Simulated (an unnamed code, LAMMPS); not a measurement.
# Glassy 62P2O5-33BaO-4SnO2 (mol %) (124 atoms): a short ab initio trajectory, part 3 of 3

Aim: follow glassy 62P2O5-33BaO-4SnO2 (mol %) (124 atoms) for a short time with forces from DFT, then look at structure and electrons in the last frame.

unnamed code; Kohn-Sham DFT, PBE, PAW (set soft_2), plane waves.

The cell: 30 P, 8 Ba, 1 Sn and 85 O. The quench rate of 50 K/ps is orders of magnitude faster than experiment. The starting topology of bonds comes from the classical model. Only the Γ point is sampled, in a cell whose shortest periodic width is 12 Å. Spin–orbit coupling is left out.

So far, density (g/cm³): step 5 (local order late in the run) 3.12.

### Step 6. Single point at the last frame

The last frame is solved again with fuller output, to read the electronic structure of a thermally displaced geometry.

Contents of input.yaml:

```yaml
crystal:
  lattice:
    - [12.31526, 0.0, 0.0]
    - [0.0, 12.31526, 0.0]
    - [0.0, 0.0, 12.31526]
  atoms:
    - { symbol: P, position: [0.18147, 0.05335, 0.61719] }
    - { symbol: P, position: [0.04044, 0.99859, 0.13886] }
    - { symbol: P, position: [0.81235, 0.11308, 0.08495] }
    - { symbol: P, position: [0.12318, 0.26893, 0.8634] }
    - { symbol: P, position: [0.47691, 0.59783, 0.61455] }
    - { symbol: P, position: [0.46589, 0.53422, 0.9834] }
    - { symbol: P, position: [0.95121, 0.35991, 0.58039] }
    - { symbol: P, position: [0.00896, 0.15152, 0.45934] }
    - { symbol: P, position: [0.12572, 0.25036, 0.29177] }
    - { symbol: P, position: [0.55313, 0.785, 0.47142] }
    - { symbol: P, position: [0.41296, 0.17125, 0.11246] }
    - { symbol: P, position: [0.41572, 0.40342, 0.19701] }
    - { symbol: P, position: [0.90638, 0.79112, 0.08262] }
    - { symbol: P, position: [0.04608, 0.49048, 0.97175] }
    - { symbol: P, position: [0.70229, 0.60654, 0.70766] }
    - { symbol: P, position: [0.38214, 0.95508, 0.49704] }
    - { symbol: P, position: [0.82573, 0.55619, 0.48269] }
    - { symbol: P, position: [0.34296, 0.87309, 0.83452] }
    - { symbol: P, position: [0.23272, 0.06966, 0.97751] }
    - { symbol: P, position: [0.79451, 0.54058, 0.93601] }
    - { symbol: P, position: [0.47914, 0.32782, 0.86478] }
    - { symbol: P, position: [0.29694, 0.37676, 0.71944] }
    - { symbol: P, position: [0.54142, 0.0845, 0.64875] }
    - { symbol: P, position: [0.97108, 0.75656, 0.47146] }
    - { symbol: P, position: [0.01574, 0.48066, 0.22054] }
    - { symbol: P, position: [0.92845, 0.90619, 0.86566] }
    - { symbol: P, position: [0.34076, 0.77285, 0.19245] }
    - { symbol: P, position: [0.01912, 0.72372, 0.71491] }
    - { symbol: P, position: [0.43849, 0.98846, 0.26338] }
    - { symbol: P, position: [0.22062, 0.77589, 0.41265] }
    - { symbol: Ba, position: [0.1955, 0.48841, 0.43572] }
    - { symbol: Ba, position: [0.75662, 0.34718, 0.18976] }
    [... 86 atom lines left out ...]
    - { symbol: O, position: [0.14061, 0.20864, 0.18042] }
    - { symbol: O, position: [0.43508, 0.70762, 0.22608] }
    - { symbol: O, position: [0.20469, 0.27283, 0.38212] }
    - { symbol: O, position: [0.32507, 0.11183, 0.05603] }
    - { symbol: O, position: [0.55299, 0.69524, 0.55928] }
    - { symbol: O, position: [0.30797, 0.0367, 0.56213] }
kpoints:
  mp_grid: { grid: [1, 1, 1] }
hamiltonian:
  xc: pbe
scf:
  occupations: { method: fixed }
output:
  forces: true
  stress: true
  populations: true
  dos:
    method: { smearing: { sigma: 0.1 } }
    de: 0.1
    projected: { site_lists: { Ba: [Ba], O: [O], P: [P], Sn: [Sn] } }
  eigenvalues: true
  write_density: true
  write_potential: true
  volumetric_format: npy
```

On the command line:

```bash
$ dft run input.yaml --threads 4 --pin off --max-ram 8192MiB --backend cpu --events-out ev --progress --plain --runs-dir out
```

Numbers of over 12 decimals in the logs are rounded to 6 here.

The log of the run:

```text
[...]
Crystal: 124 atoms, lattice volume = 1867.802 Å³
Basis set: ecut = 420 eV, 36377 PW (Γ), exchange–correlation on 180×180×180 points (8 copies of the dense FFT grid, shifted against one another)
Bands: 501, of which v1, the nominal top of the filled ones, is band 377 counted from 1 (376 counted from 0)
Symmetry: 1 space group operations
[...]
k-points: 1
[...]
SCF iter   1: F=—  HF=-124569.434966 eV  |F-HF|=—  |Δ(HF+E_count)|=         —  Δρ=3.90e-3  dr2=4.00e-1  ethr=1.77e-3  ⟨swp⟩=7.0  Hψ=1990  notcnv=0  defer=122
[...]
SCF iter  11: F=-124569.359680 eV  HF=-124569.359680 eV  |F-HF|=4.69e-9  |Δ(HF+E_count)|=   1.09e-8  Δρ=6.60e-7  dr2=9.48e-9  ethr=1.33e-11  ⟨swp⟩=11.0  Hψ=3343  notcnv=0
SCF 1 converged in 11 iterations: F = -124569.359680 eV  dr2 = 9.48e-9
[...]
SCF converged after 11 iterations
Free energy (F): -124569.359680 eV
[...]
Internal energy: -124569.359680 eV  (E = F + TS)
E sigma→0 (E₀):  -124569.359680 eV
Fermi energy:    4.764987 eV
[...]
--- Forces (eV/Å), atoms counted from 1 ---
  atom   1  P     -1.33119929    -1.32078414     0.74298899
  atom   2  P      3.98829893    -1.33952405     0.55834983
  atom   3  P      0.31024133     0.32306633     0.57916186
  atom   4  P     -0.31725099     0.18202854    -0.03252875
  atom   5  P      2.85378321     1.62002767     1.91074187
  atom   6  P     -1.07392611     0.07559581    -1.31008055
  atom   7  P     -3.52371766    -0.59820708     2.87940755
  atom   8  P      1.14256591     0.58748390     2.25782421
  atom   9  P      0.71730528     1.60427426    -2.16693770
  atom  10  P      3.74612439     2.94956862    -0.02535109
  atom  11  P      1.54178710     4.59735144     2.95231678
  atom  12  P      2.02551310    -3.21980054    -0.28639984
  atom  13  P     -1.93024488     1.99004169     0.63842565
  atom  14  P      0.57423850    -0.86213257    -1.66954242
[...]
atom 123  O     -1.78244284    -2.03831591     1.10703893
  atom 124  O     -2.11756818    -0.08356256    -0.08739595
  max |Σ_I F_I| component: 5.78e-5 eV/Å
--- Stress (GPa, compression-positive) ---
       -0.456207       0.572441       0.306613
        0.572440       3.007629       0.230361
        0.306612       0.230361       1.361802
  P = ⅓ Tr σ = 1.3044 GPa (13.044 kbar)
--- Band table (eV) ---
[...]
--- Löwdin populations: 124 sites ---
  site symbol       q [e]
     0      P      2.9349
     1      P      2.8262
     2      P      2.9701
[...]
123      O      6.6646
  spilling = 0.017366 (of n_electrons = 754.000000)
```

Run time: 69 s. Hardware: 4 threads of Arm Neoverse V1, shared host; peak memory 2.8 GiB.

The run gave:

```
free energy                                      : -124569.3597 eV
free energy per atom                             : -1004.5916 eV/atom
SCF cycles                                       : 11
pressure                                         : 1.304 GPa
r.m.s. force component                           : 1.33 eV/Å
longest force                                    : 5.677 eV/Å
Fermi energy                                     : 4.765 eV
gap (highest filled to lowest empty level) : 1.24 eV
spilling of the projection                       : 0.01737
```

Neighbours are counted within 2.11 Å (O-P), 3.33 Å (O-Ba), 2.73 Å (O-Sn), the cutoffs taken from the dynamics.

Length of the force by element and coordination:

```
element  coordination  atoms  mean length of the force (eV/Å)  spread  least   most
     Ba           all      8                             1.04   0.616  0.214   2.24
     Ba             4      1                            0.942       0  0.942  0.942
     Ba             5      1                             1.71       0   1.71   1.71
     Ba             6      3                            0.664   0.320  0.214  0.930
     Ba             7      3                             1.23   0.761  0.409   2.24
      O           all     85                             1.82    1.04  0.141   5.47
      O             1     12                             1.62    1.06  0.374   3.69
      O             2     56                             1.86    1.06  0.141   5.47
      O             3     17                             1.85   0.935  0.799   4.85
      P           all     30                             2.66    1.30  0.367   5.68
      P             4     29                             2.69    1.32  0.367   5.68
      P             5      1                             2.01       0   2.01   2.01
     Sn           all      1                             2.87       0   2.87   2.87
```

Density of states as counts of states in windows of 1 eV (from the Fermi level), total and the larger projections:

```csv
from (eV),to (eV),total,O p,P p,O s,Ba p
-14,-13,8.8,4.9,1.2,1.0,0.4
-13,-12,34.1,8.6,1.9,1.5,20.0
-12,-11,38.8,10.0,2.7,1.1,23.5
-11,-10,18.3,11.6,3.8,1.0,0.5
-10,-9,14.1,9.4,3.2,0.6,0.1
-9,-8,8.3,5.6,1.2,0.7,0.0
-8,-7,30.6,21.8,3.3,3.6,0.3
-7,-6,60.0,45.0,5.5,6.1,0.7
-6,-5,61.2,50.8,3.8,3.7,0.5
-5,-4,71.3,62.3,3.3,2.7,0.5
-4,-3,78.9,71.6,2.9,1.6,0.4
-3,-2,75.9,71.0,2.0,0.6,0.3
-2,-1,43.4,40.9,0.9,0.3,0.1
-1,0,8.9,8.5,0.1,0.0,0.0
0,1,1.4,1.3,0.0,0.0,0.0
1,2,2.0,0.5,0.1,0.3,0.0
2,3,4.8,1.0,0.8,0.8,0.0
3,4,14.2,2.2,1.8,1.5,0.0
4,5,39.3,4.2,6.2,2.8,0.0
```

With fixed occupations the program's Fermi level is the highest filled level; weight inside the gap is the broadening of levels at its edges.

Between -26 and -14 eV lie 184 more states.

The levels nearest the highest filled one (over half full), pooled over k-points and spins:

```
level less the highest filled one (eV)  occupation
                                 -1.08           2
                                -0.898           2
                                -0.836           2
                                -0.532           2
                                -0.111           2
                                     0           2
                                  1.24           0
                                  2.39           0
                                  2.69           0
                                  3.00           0
                                  3.13           0
                                  3.37           0
```

Electrostatic potential energy in the ab plane at fractional z = 0.471, with atoms of P and Ba and O within 0.2 Å of it. With pseudopotentials it is smooth inside the atoms' cores, unlike the true potential.

Values in eV, 13 rows by 16 columns, each cell a mean:
```
 10  10  10   2  -1 -27 -46  -5   8  10  10   7   5   5   8  10
  7   9   8 -24 -22  -1 -25 -18  -1  -2  -9   8   7   7   6   6
-17   0   1 -14  -3   7 -11 -21 -41 -38   0  10  10   7  -8 -33
-21   1   4 -12 -24   6   9   4 -17 -14   6  10   9   7  -8 -40
  5   7   7  -1 -19   6  10   8   8   8  10   9   2  -4 -25 -30
  8   5  -5 -10   2   9  10   9  10  10  10   7 -25 -47 -18  -2
  8   1 -25 -33 -11   6   9   8  10  10  10   8  -6 -25  -7   8
  8   5  -7 -13   0   6   6   6   7   8   9   9   8  -9 -12   6
  7   8   8   8   8   5 -11 -21  -7   5   8   9   9   9   6   5
  3   7  10  10   9   2 -26 -39 -20   4   9   9   9   9   2 -15
-39  -8   3  10  10   6  -4 -12  -1   8  10   9   9   9   5 -24
-31 -10  -4  10  10   8   7   7   8  10   9   9   8   8 -15 -32
  7   9  10  10   8  -1  -7   4   9  10   9   7   6   7 -13  -9
```
Columns run along a (12.3 Å; values clipped at the 3rd and 97th percentile), rows up along b (12.3 Å). Atoms in or near the plane, at fractional coordinates: P at (0.01, 0.15), P at (0.55, 0.79), P at (0.83, 0.56), P at (0.97, 0.76), Ba at (0.45, 0.27), O at (0.24, 0.89), O at (0.92, 0.07), O at (0.27, 0.68), O at (0.43, 0.84), O at (0.93, 0.63).

Valence density in the ab plane at fractional z = 0.471, with atoms of P and Ba and O within 0.2 Å of it. It is the smooth field of the valence electrons, not physical close to the nuclei.

Ten steps, logarithmic in the rise over the least value, from '0' (0.0 e/Å³) to '9' (6.8 e/Å³), each cell a mean:
```
00000012333444444321111100111111211
00000146875444554211234321111111100
00001258996445776433467642111222211
22222247875336998644567642112355543
44554345543225887643455431002356654
46665444554322344443443210001245532
45544345787521112344432100000124554
42221136899631001233321000001236776
42000124676420000111110001223358997
31001223332110111110000012444457886
10013455532101333210000013453245442
00124666653112344320000012344554311
00125666653101233210000001134677521
11123556542000111100000000024788531
11111233211001122210000000013565421
11000111100013455532000000001122222
31000112110125665653100000000013454
42111122210135654664100000000024777
54322221100024666653110000000014676
44556531000002344421111000000012455
34677742000000111111110000000124565
54556531011111111110000000000258987
42223211112232223321000000001258996
21000000123344444432100000001135664
```
Columns run along a (12.3 Å), rows up along b (12.3 Å). Atoms in or near the plane, at fractional coordinates: P at (0.01, 0.15), P at (0.55, 0.79), P at (0.83, 0.56), P at (0.97, 0.76), Ba at (0.45, 0.27), O at (0.24, 0.89), O at (0.92, 0.07), O at (0.27, 0.68), O at (0.43, 0.84), O at (0.93, 0.63).

Local excerpt of 10 atoms (numbers count through the whole input) about O121, which has 3 bonded neighbours where the commonest count for O is 2; x, y, z are measured from there.

| atom | x | y | z | distance (Å) | bonds | Fx | Fy | Fz (eV/Å) |
| --- | --- | --- | --- | --- | --- | --- | --- | --- |
| O121 | 0.00 | 0.00 | 0.00 | 0.00 | 3 | -0.03 | -0.14 | -0.79 |
| P9 | -0.97 | -0.28 | -1.11 | 1.50 | 4 | 0.72 | 1.60 | -2.17 |
| O53 | -1.53 | 1.31 | -1.46 | 2.49 | 3 | -0.15 | -0.57 | 0.74 |
| O108 | -1.00 | -1.71 | 1.60 | 2.54 | 2 | -1.05 | -0.16 | -0.71 |
| O65 | -2.32 | -0.98 | -0.53 | 2.58 | 2 | 0.11 | -0.03 | 0.08 |
| O119 | -0.79 | -0.79 | -2.48 | 2.72 | 1 | 0.61 | -0.18 | 0.24 |
| Ba31 | -0.11 | 2.65 | 0.66 | 2.74 | 7 | 0.28 | -0.19 | 0.23 |
| P8 | -2.41 | -1.49 | 0.95 | 2.99 | 4 | 1.14 | 0.59 | 2.26 |
| O97 | 1.11 | 0.69 | 2.80 | 3.09 | 3 | -0.59 | -0.60 | -1.60 |
| O82 | 1.47 | 2.25 | -1.61 | 3.14 | 2 | -0.72 | 1.10 | 1.14 |

The column of bonds counts only the pairs O-P within 2.11 Å, O-Ba within 3.33 Å, O-Sn within 2.73 Å; other neighbours, such as metal atoms beside each other in a compound, aren't counted, and periodic images can show an atom twice.

### Step 7. Results

| Property | Result |
| --- | --- |
| mean temperature, second half | 765.5 K |
| temperature swing, second half | 25.11 K |
| mean pressure, second half | 0.3271 GPa |
| slope of the conserved energy against time, by least squares | -0.3813 meV/atom/ps |
| free energy per atom | -1004.5916 eV/atom |
| pressure | 1.304 GPa |
| r.m.s. force component | 1.33 eV/Å |
| gap (highest filled to lowest empty level) | 1.24 eV |
| wall time of the 3 DFT runs | 43 min |

Over the second half of 120 fs the temperature averages 765 K with swings of 25 K r.m.s. The conserved energy stays within 0.13 meV/atom, peak to peak. The mean temperature of 765 K lies well off the 600 K of the input, so the thermostat hasn't yet brought the run to equilibrium. The count of bonds goes from 178 in the first frame to 175 in the last, by one set of cutoffs: 8 pairs passed out of them and 5 came within. The run spans 0.12 ps, too short for its means to be equilibrium values. Counting bonds as in the table, 38 % of Ba atoms have 6 and as many 7, 66 % of O atoms have 2, 97 % of P atoms have 4 and all Sn atoms have 6 bonded neighbours. Counting bonds to P alone, not to Sn, 42 % of the oxygens join two of these atoms and 58 % one.

The highest filled and lowest empty levels differ by 1.24 eV (at Γ alone); a semilocal functional tends to put such gaps too low. In a disordered cell it changes from sample to sample, and tail or defect levels can set it.

Caveats: The network of bonds at the start is that of the classical potential that made the cell; in DFT 8 of its 178 bonded pairs passed out of the cutoffs and 5 came within them. The stress is far from hydrostatic: its diagonal is -0.5, 3.0, 1.4 GPa, compression counted positive. The pressure of a single frame lacks the kinetic term, about 0.70 GPa here.

[Logs are printed without paths, hosts, clocks, repeated set-up lines and the standing remarks that a program may print on its own settings, such as how far it seeks lower states.]

[Hosts, paths, dates, database ids (printed as entryN), source tags and the programs' standing remarks are cut or masked in the printed files.]
